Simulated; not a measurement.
# Y on Pt(110): change of the work function, part 4 of 5

Aim: the work function of Pt(110) at several coverages of Y (longbridge site), and the dipole that each adsorbate carries.

Plane-wave DFT, PBE, built-in PAW (the session's first sound run).

So far, work function, upper face (eV): step 2 (the clean slab) 5.32; step 3 (21 atoms, coverage 0.25 ML, cell 2x2) 3.06; step 4 (22 atoms, coverage 0.5 ML, cell 2x2) 2.80; step 5 (6 atoms, coverage 1 ML, cell 1x1) 3.43.

## Step 7: The slab at 0.25 ML, atoms frozen

This step: plane-wave DFT, PBE, built-in PAW.

System of this step: YPt20 (Y/Pt(110)). The cell holds 21 atoms: 20 Pt and 1 Y. Its edges and angles: a = 7.840 Å, b = 5.544 Å, c = 26.372 Å, α = 90.0°, β = 90.0°, γ = 90.0°. Vacuum lies along c.

To see where the charge goes, the covered slab, the bare substrate and the adsorbate layer are each run at the same frozen positions and on the same grid.

input.yaml

```yaml
crystal:
  lattice:
    - [7.84, 0.0, 0.0]
    - [0.0, 5.5437171646, 0.0]
    - [0.0, 0.0, 26.3719773559]
  atoms:
    - { symbol: Pt, position: [0.0, 0.0, 0.3412713381] }
    - { symbol: Pt, position: [0.25, 0.25, 0.393824443] }
    - { symbol: Pt, position: [0.0040739387, 0.0, 0.4487017767] }
    - { symbol: Pt, position: [0.25, 0.2475627494, 0.5093775351] }
    - { symbol: Pt, position: [-0.0303024908, 0.0, 0.5565832897] }
    - { symbol: Pt, position: [0.0, 0.5, 0.3412713381] }
    - { symbol: Pt, position: [0.25, 0.75, 0.393824443] }
    - { symbol: Pt, position: [0.0065750839, 0.5, 0.4486659582] }
    - { symbol: Pt, position: [0.25, 0.7524372506, 0.5093775351] }
    - { symbol: Pt, position: [-0.0005333372, 0.5, 0.5569927668] }
    - { symbol: Pt, position: [0.5, 0.0, 0.3412713381] }
    - { symbol: Pt, position: [0.75, 0.25, 0.393824443] }
    - { symbol: Pt, position: [0.4959260613, 0.0, 0.4487017767] }
    - { symbol: Pt, position: [0.75, 0.2596788143, 0.5023507326] }
    - { symbol: Pt, position: [0.5303024908, 0.0, 0.5565832897] }
    - { symbol: Pt, position: [0.5, 0.5, 0.3412713381] }
    - { symbol: Pt, position: [0.75, 0.75, 0.393824443] }
    - { symbol: Pt, position: [0.4934249161, 0.5, 0.4486659582] }
    - { symbol: Pt, position: [0.75, 0.7403211857, 0.5023507326] }
    - { symbol: Pt, position: [0.5005333372, 0.5, 0.5569927668] }
    - { symbol: "Y", position: [0.25, 0.0, 0.6078047034] }
kpoints:
  mp_grid: { grid: [4, 6, 1] }
hamiltonian:
  xc: pbe
scf:
  occupations: { method: fermi_dirac, width: 0.1 }
  convergence: { dr2_threshold: 1.0e-08 }
efield:
  axis: 3
  dipole_correction: true
  ramp_position: 0.97
  ramp_width: 0.06
output:
  write_potential: true
  write_density: true
  volumetric_format: npy
```

On the command line:

```sh
$ dft run input.yaml --threads 8 --pin off --max-ram 12288MiB --backend cpu --events-out ev --progress --plain --runs-dir out
```

Numbers of over 12 decimals in the logs are rounded to 6 here.

The log of the run:

```text
[...]
Crystal: 21 atoms, lattice volume = 1146.198 Å³
Basis set: ecut = 420 eV, 22361 PW (Γ)
Bands: 223, of which v1, the nominal top of the filled ones, is band 186 counted from 1 (185 counted from 0)
Symmetry: 4 space group operations
[...]
k-points: 12 of 24
[...]
SCF iter   1: F=—  HF=-254302.303487 eV  |F-HF|=—  |Δ(HF+E_count)|=         —  Δρ=6.76e-3  dr2=4.02e0  ethr=1.77e-3  p=0.421 e·Å  D=6.64e-2 V/Å  ΔV_dip=-1.75 eV  dr2_dipole=9.40e-1  V_vac-E_F(+/−)=3.30/5.05 eV  ⟨swp⟩=7.9  Hψ=11051  notcnv=0  defer=95
[...]
SCF iter  13: F=-254302.232532 eV  HF=-254302.232532 eV  |F-HF|=3.61e-9  |Δ(HF+E_count)|=   2.83e-8  Δρ=4.12e-7  dr2=5.30e-9  ethr=2.70e-12  p=0.562 e·Å  D=8.88e-2 V/Å  ΔV_dip=-2.34 eV  dr2_dipole=5.12e-10  V_vac-E_F(+/−)=3.06/5.40 eV  ⟨swp⟩=16.2  Hψ=8684  notcnv=0
SCF 1 converged in 13 iterations: F = -254302.232532 eV  dr2 = 5.30e-9
[...]
SCF converged after 13 iterations
Free energy (F): -254302.232532 eV
[...]
Internal energy: -254301.086533 eV  (E = F + TS)
E sigma→0 (E₀):  -254301.659533 eV
Entropy (-TS):   -1.145999 eV (-54.571 meV/atom)
Fermi energy:    3.373497 eV
Dipole field:    D = 0.088756 V/Å  (p = 0.562208 e·Å, saw-weighted, corrected)
Work function:   Φ+ = 3.0609 eV   Φ− = 5.4016 eV
[...]
--- Band table (eV; the first three rows and the last of 12) ---
  k-point 0: bands = [... 182 lower, 3.4835, 3.5141, 3.5241, 3.5322, 3.5652, 3.5875, 3.6352, 3.6650, ... 33 higher]
  k-point 1: bands = [... 182 lower, 3.2272, 3.2380, 3.3798, 3.4370, 3.5283, 3.5700, 3.7116, 3.7368, ... 33 higher]
  k-point 2: bands = [... 182 lower, 3.0327, 3.0917, 3.1138, 3.2272, 3.2760, 3.3559, 3.5655, 3.6625, ... 33 higher]
  k-point 11: bands = [... 182 lower, 3.1614, 3.1921, 3.2234, 3.2526, 3.2610, 3.3048, 3.3478, 3.4196, ... 33 higher]
```

Run time: 94 s. Hardware: 8 threads of Arm Neoverse V1, shared host; peak memory 9.2 GiB; 12 min of CPU time.

Numbers from this step:

```yaml
energy_at_zero_smearing: -254301.6595 eV
work_function_upper_face: 3.061 eV
work_function_lower_face: 5.402 eV
dipole_along_the_normal: 0.5622 e·Å
step_between_the_vacuum_levels: -2.341 eV
```

The work function of the upper face is 3.06 eV.

## Step 8: The substrate of the 0.25 ML cell alone

System of this step: Y/Pt(110), substrate alone, atoms held. The cell holds 20 atoms: 20 Pt. Its edges and angles: a = 7.840 Å, b = 5.544 Å, c = 26.372 Å, α = 90.0°, β = 90.0°, γ = 90.0°. Vacuum lies along c.

The second part, atoms unmoved.

input.yaml: that of step 7 with these lines changed.

```diff
@@ -26,3 +26,2 @@
     - { symbol: Pt, position: [0.5005333372, 0.5, 0.5569927668] }
-    - { symbol: "Y", position: [0.25, 0.0, 0.6078047034] }
 kpoints:
```

The log of the run:

```text
[...]
Crystal: 20 atoms, lattice volume = 1146.198 Å³
Basis set: ecut = 420 eV, 22361 PW (Γ)
Bands: 216, of which v1, the nominal top of the filled ones, is band 180 counted from 1 (179 counted from 0)
Symmetry: 4 space group operations
[...]
k-points: 12 of 24
[...]
SCF iter   1: F=—  HF=-250450.315387 eV  |F-HF|=—  |Δ(HF+E_count)|=         —  Δρ=6.60e-3  dr2=2.48e0  ethr=1.77e-3  p=-0.006 e·Å  D=-9.26e-4 V/Å  ΔV_dip=0.02 eV  dr2_dipole=2.41e-3  V_vac-E_F(+/−)=5.08/5.05 eV  ⟨swp⟩=8.2  Hψ=10967  notcnv=0  defer=89
[...]
SCF iter  12: F=-250450.213342 eV  HF=-250450.213342 eV  |F-HF|=1.02e-9  |Δ(HF+E_count)|=   2.44e-9  Δρ=4.76e-7  dr2=4.47e-9  ethr=2.78e-12  p=-0.010 e·Å  D=-1.62e-3 V/Å  ΔV_dip=0.04 eV  dr2_dipole=3.26e-11  V_vac-E_F(+/−)=5.39/5.35 eV  ⟨swp⟩=17.8  Hψ=9873  notcnv=0
SCF 1 converged in 12 iterations: F = -250450.213342 eV  dr2 = 4.47e-9
[...]
SCF converged after 12 iterations
Free energy (F): -250450.213342 eV
[...]
Internal energy: -250448.966416 eV  (E = F + TS)
E sigma→0 (E₀):  -250449.589879 eV
Entropy (-TS):   -1.246926 eV (-62.346 meV/atom)
Fermi energy:    2.141200 eV
Dipole field:    D = -0.001623 V/Å  (p = -0.010279 e·Å, saw-weighted, corrected)
Work function:   Φ+ = 5.3937 eV   Φ− = 5.3509 eV
[...]
--- Band table (eV; the first three rows and the last of 12) ---
  k-point 0: bands = [... 176 lower, 2.2578, 2.2925, 2.2930, 2.2961, 2.3135, 2.3517, 2.3771, 2.4299, ... 32 higher]
  k-point 1: bands = [... 176 lower, 1.9954, 2.0341, 2.0688, 2.0732, 2.1566, 2.3041, 2.3626, 2.3795, ... 32 higher]
  k-point 2: bands = [... 176 lower, 1.8033, 1.8630, 1.8637, 1.9111, 1.9909, 2.0876, 2.1891, 2.2923, ... 32 higher]
  k-point 11: bands = [... 176 lower, 1.9654, 1.9861, 2.0060, 2.0069, 2.0254, 2.0371, 2.0929, 2.1088, ... 32 higher]
```

Wall time 85 s (8 threads); peak memory 8.8 GiB.

Numbers from this step:

```
energy at zero smearing        : -250449.5899 eV
work function, upper face      : 5.394 eV
work function, lower face      : 5.351 eV
dipole along the normal        : -0.01028 e·Å
step between the vacuum levels : 0.04280 eV
```

The work function of the upper face is 5.39 eV.

## Step 9: The adsorbate layer of the 0.25 ML cell alone

System of this step: Y/Pt(110), adsorbate layer alone, atoms held. The cell holds 1 atom: 1 Y. Cell: a = 7.840 Å, b = 5.544 Å, c = 26.372 Å, α = 90.0°, β = 90.0°, γ = 90.0°. Vacuum lies along c.

The third part; a free layer of atoms may carry a moment, so spin is on.

input.yaml, the sections that differ from step 8:

```yaml
crystal:
  lattice:
    - [7.84, 0.0, 0.0]
    - [0.0, 5.5437171646, 0.0]
    - [0.0, 0.0, 26.3719773559]
  atoms:
    - { symbol: "Y", position: [0.25, 0.0, 0.6078047034], spin: 1.0 }
magnetization:
  spin_polarized: true
# kpoints, hamiltonian, scf, efield, output: as in step 8
```

The log of the run:

```text
[...]
Crystal: 1 atoms, lattice volume = 1146.198 Å³
Basis set: ecut = 420 eV, 22361 PW (Γ)
Bands: 10, of which v1, the nominal top of the filled ones, is band 6 counted from 1 (5 counted from 0)
Symmetry: 4 space group operations
k-points: 12 of 24
[...]
Starting moments: Σ|m| = 1 μB on 1 of 1 site
[...]
SCF iter   1: F=—  HF=-3844.611742 eV  |F-HF|=—  |Δ(HF+E_count)|=         —  Δρ=8.18e-4 (↑8.18e-4 ↓2.67e-4)  dr2=2.42e-2  dr2_m=1.57e-3  M=0.976 μB ∫|m|=0.976 μB  β_m=1.00  ethr=2.00e-4  p=0.000 e·Å  D=1.17e-9 V/Å  ΔV_dip=-0.00 eV  dr2_dipole=6.69e-14  V_vac-E_F(+/−)=2.92/2.92 eV  ⟨swp⟩=1.3  Hψ=4330  notcnv=0
[...]
automatic band count: the SCF goes on with 14 bands, as 10 were too few: the levels above may hold too much charge
[...]
spin=Collinear: LDOS preconditioning applied to the charge; magnetization (m = ρ↑ − ρ↓) channel mixes plain (no charge-response kernel on spin).
SCF iter   2: F=—  HF=-3844.614655 eV  |F-HF|=—  |Δ(HF+E_count)|=   2.91e-3  Δρ=7.18e-4 (↑7.18e-4 ↓3.01e-4)  dr2=1.87e-2  dr2_m=6.39e-4  M=0.977 μB ∫|m|=0.977 μB  β_m=0.65  ethr=2.00e-4  p=0.000 e·Å  D=5.02e-7 V/Å  ΔV_dip=-0.00 eV  dr2_dipole=6.87e-10  V_vac-E_F(+/−)=2.94/2.94 eV  ⟨swp⟩=1.5  Hψ=349  notcnv=0
density mixer auto → msr1: a metal under ldos (density of states about μ 2.55 of a free-electron gas's, 38 screened modes)
SCF iter   3: F=—  HF=-3844.622937 eV  |F-HF|=—  |Δ(HF+E_count)|=   8.28e-3  Δρ=7.29e-4 (↑7.29e-4 ↓2.92e-4)  dr2=6.24e-3  dr2_m=1.43e-3  M=0.980 μB ∫|m|=0.980 μB  β_m=0.82  ethr=1.70e-4  p=-0.000 e·Å  D=-4.33e-6 V/Å  ΔV_dip=0.00 eV  dr2_dipole=2.25e-9  V_vac-E_F(+/−)=2.99/2.99 eV  ⟨swp⟩=2.5  Hψ=573  notcnv=0
[...]
SCF iter  36: F=-3844.636387 eV  HF=-3844.636334 eV  |F-HF|=5.29e-5  |Δ(HF+E_count)|=   2.69e-4  Δρ=5.19e-5 (↑5.19e-5 ↓2.67e-5)  dr2=9.10e-6  dr2_m=1.47e-5  M=0.978 μB ∫|m|=0.984 μB  ethr=6.40e-11  p=-0.000 e·Å  D=-9.98e-6 V/Å  ΔV_dip=0.00 eV  dr2_dipole=2.87e-9  V_vac-E_F(+/−)=3.02/3.02 eV  ⟨swp⟩=5.5  Hψ=2249  notcnv=0
[...]
iteration 36: the SCF's residuals had fallen too slowly under its mixing. It goes on by minimising its free energy, and can end on another state than longer mixing would; under `scf.algorithm: density_mixing` no SCF does so, but by `scf.convergence.dm_fallback`
SCF iter  37: F=—  HF=-3844.637876 eV  |F-HF|=—  |Δ(HF+E_count)|=   1.54e-3  Δρ=6.29e-5 (↑6.29e-5 ↓5.58e-5)  dr2=4.87e-5  dr2_m=1.90e-5  M=0.970 μB ∫|m|=1.023 μB  ethr=6.40e-11  p=0.000 e·Å  D=1.09e-6 V/Å  ΔV_dip=-0.00 eV  dr2_dipole=3.32e-11  V_vac-E_F(+/−)=3.01/3.01 eV  ⟨swp⟩=5.8  Hψ=3858  notcnv=0
[...]
SCF iter  43: F=-3844.641227 eV  HF=-3844.641227 eV  |F-HF|=2.22e-10  |Δ(HF+E_count)|=  9.09e-13  Δρ=2.70e-7 (↑2.70e-7 ↓1.83e-7)  dr2=1.12e-9  dr2_m=2.22e-10  M=0.910 μB ∫|m|=1.213 μB  ethr=1.02e-11  p=-0.000 e·Å  D=-1.36e-6 V/Å  ΔV_dip=0.00 eV  dr2_dipole=2.61e-15  V_vac-E_F(+/−)=2.95/2.95 eV  ⟨swp⟩=1.0  Hψ=1215  notcnv=0
SCF 1 converged in 43 iterations: F = -3844.641227 eV  dr2 = 1.12e-9
[...]
Bands: 14, of which v1, the nominal top of the filled ones, is band 6 counted from 1 (5 counted from 0)
Symmetry: 2 space group operations
k-points: 12 of 24 (time reversal used)
[...]
Starting moments: Σ|m| = 1 μB on 1 of 1 site; this step starts from the density that it was given
[...]
SCF iter   1: F=—  HF=-3844.641227 eV  |F-HF|=—  |Δ(HF+E_count)|=         —  Δρ=2.70e-7 (↑2.70e-7 ↓1.83e-7)  dr2=1.12e-9  dr2_m=2.22e-10  M=0.910 μB ∫|m|=1.213 μB  ethr=1.02e-11  p=-0.000 e·Å  D=-1.36e-6 V/Å  ΔV_dip=0.00 eV  dr2_dipole=2.55e-15  V_vac-E_F(+/−)=2.95/2.95 eV  ⟨swp⟩=1.0  Hψ=2100  notcnv=0
efield: sawtooth ramp at fractional position 0.9700 (kept from the solve that this one continues, or follows in the run), width 0.0600; the density the first Hamiltonian is built on has a dipole p = -0.000 e·Å; the dipole correction subtracts the counter field D = -1.36e-6 V/Å, which shifts the + side's vacuum level by +0.00 eV against the − side's; the planar-averaged density in the ramp window peaks in size at 3.8e-8 e/Å³
[...]
spin=Collinear: Resta preconditioning applied to the charge; magnetization (m = ρ↑ − ρ↓) channel mixes plain (no charge-response kernel on spin).
an SCF along what the orbitals of the run's state read of its open shells (or to have them read: on a GPU, or by another smearing), with 2 of the crystal's symmetry operations given up, reached no lower state that the run goes on to. This is no proof of a minimum
at 13 of the mixer's solves, the last at iteration 35, it left a direction of its history that read negative out of its fit and stepped the other way along it
[...]
SCF converged after 43 iterations
Magnetization: 0.9098 μB (5.9549 up, 5.0451 down)
Absolute magnetization: 1.2167 μB (∫|ρ↑−ρ↓|, with the PAW one-centre terms)
[...]
Per-site moments (μB) at R_I (Å): [(0.828032, 2.286783)]
Free energy (F): -3844.641227 eV
[...]
Internal energy: -3844.505948 eV  (E = F + TS)
E sigma→0 (E₀):  -3844.573588 eV
Entropy (-TS):   -0.135279 eV (-135.279 meV/atom)
Fermi energy:    -2.490317 eV
Dipole field:    D = -0.000001 V/Å  (p = -0.000008 e·Å, saw-weighted, corrected)
Work function:   Φ+ = 2.9494 eV   Φ− = 2.9493 eV
[...]
--- Band table (eV; the first three rows and the last of 24) ---
  k-point 0 ↑: bands = [... 2 lower, -27.6261, -27.6231, -4.2254, -2.7817, -2.2479, -2.2404, -2.0150, -1.8824, ... 4 higher]
  k-point 1 ↑: bands = [... 2 lower, -27.6261, -27.6234, -4.0783, -2.7427, -2.2294, -2.2265, -2.1082, -2.0088, ... 4 higher]
  k-point 2 ↑: bands = [... 2 lower, -27.6261, -27.6241, -3.7057, -2.6083, -2.2523, -2.2071, -2.1783, -2.1565, ... 4 higher]
  k-point 11 ↓: bands = [... 2 lower, -27.1473, -27.1122, -3.1556, -2.1710, -1.9041, -1.8868, -1.8217, -1.5178, ... 4 higher]
```

The job ended after 60 s (8 threads; peak memory 1.9 GiB; 7.5 min of CPU time).

Numbers from this step:

```yaml
energy_at_zero_smearing: -3844.5736 eV
total_moment: 0.9098 μB
site_moments: 0.8280 μB
work_function_upper_face: 2.949 eV
dipole_along_the_normal: -8.42e-6 e·Å
```

Site moment by atom:

```tsv
atom	site moment (μB)
Y1	0.828
```

The free layer carries a moment of 0.9 μB a cell.

## Step 10: Where the charge went at 0.25 ML

This step: plane-wave DFT, PBE, built-in PAW; density difference on adsorption.

The densities of the parts are taken from that of the whole and averaged over planes; the first moment of what is left gives the step in the potential.

Numbers from this step:

* largest charge moved: 0.008549 e/Å²
* potential step from the moved charge: -2.383 eV

The electron density difference oscillates, so the rows of the table below give means over windows of 1 Å about each position, cut where the curve ends. Its maxima inside the range that stand out by 2 % of the span (Å: e/Å³): 8.9: 3.8e-4, 9.8: 2.6e-4, 11.3: 7.0e-4, 12.9: 0.00120, 14.7: 0.00525, 15.5: 0.0116, 16.4: 0.00530. Its minima: 8.6: -8.8e-4, 9.4: -6.7e-4, 10.5: -2.1e-4, 12.2: -0.00123, 13.9: -0.00534, 15.1: 0.00175, 16.1: 0.00197, 17.3: -0.00668.

Planar mean, whole system less its parts. Table of electron density difference by z; means over each step:

```tsv
z (Å)	electron density difference (e/Å³)
5	-1.6e-7
6	4.5e-6
7	7.8e-5
8	1.5e-4
9	-3.3e-4
10	4.6e-5
11	1.7e-4
12	-3.8e-4
13	1.6e-4
14	-0.00298
15	0.00480
16	0.00598
17	-0.00278
18	-0.00396
19	-8.2e-4
20	-1.2e-4
21	-1.5e-5
22	-1.8e-6
23	-2.1e-7
```

Planar mean, whole system less its parts. Table of electrons moved below z by z:

z (Å), electrons moved below z (e/Å²) and a bar from the least value:
```
        6    0.00000 #######
        7    0.00003 #######
        8    0.00025 #######
        9    0.00007 #######
       10   -0.00002 ######
       11   -0.00009 ######
       12    0.00013 #######
       13    0.00010 #######
       14   -0.00213 
       15   -0.00095 ####
       16    0.00610 #########################
       17    0.00764 ##############################
       18    0.00203 #############
       19    0.00031 #######
       20    0.00004 #######
       21    0.00001 #######
       22    0.00000 #######
```

(Part 4 of 5 ends here.)

[Logs are printed without paths, hosts, clocks, repeated set-up lines and the standing remarks that a program may print on its own settings, such as how far it seeks lower states.]

[Hosts, paths, dates, database ids (printed as entryN), source tags and the programs' standing remarks are cut or masked in the printed files.]

[Maps of the electrostatic potential energy from the program leave out the sawtooth potential of an applied field or a dipole correction, so their vacuum need not be flat; planar profiles and work functions include it.]
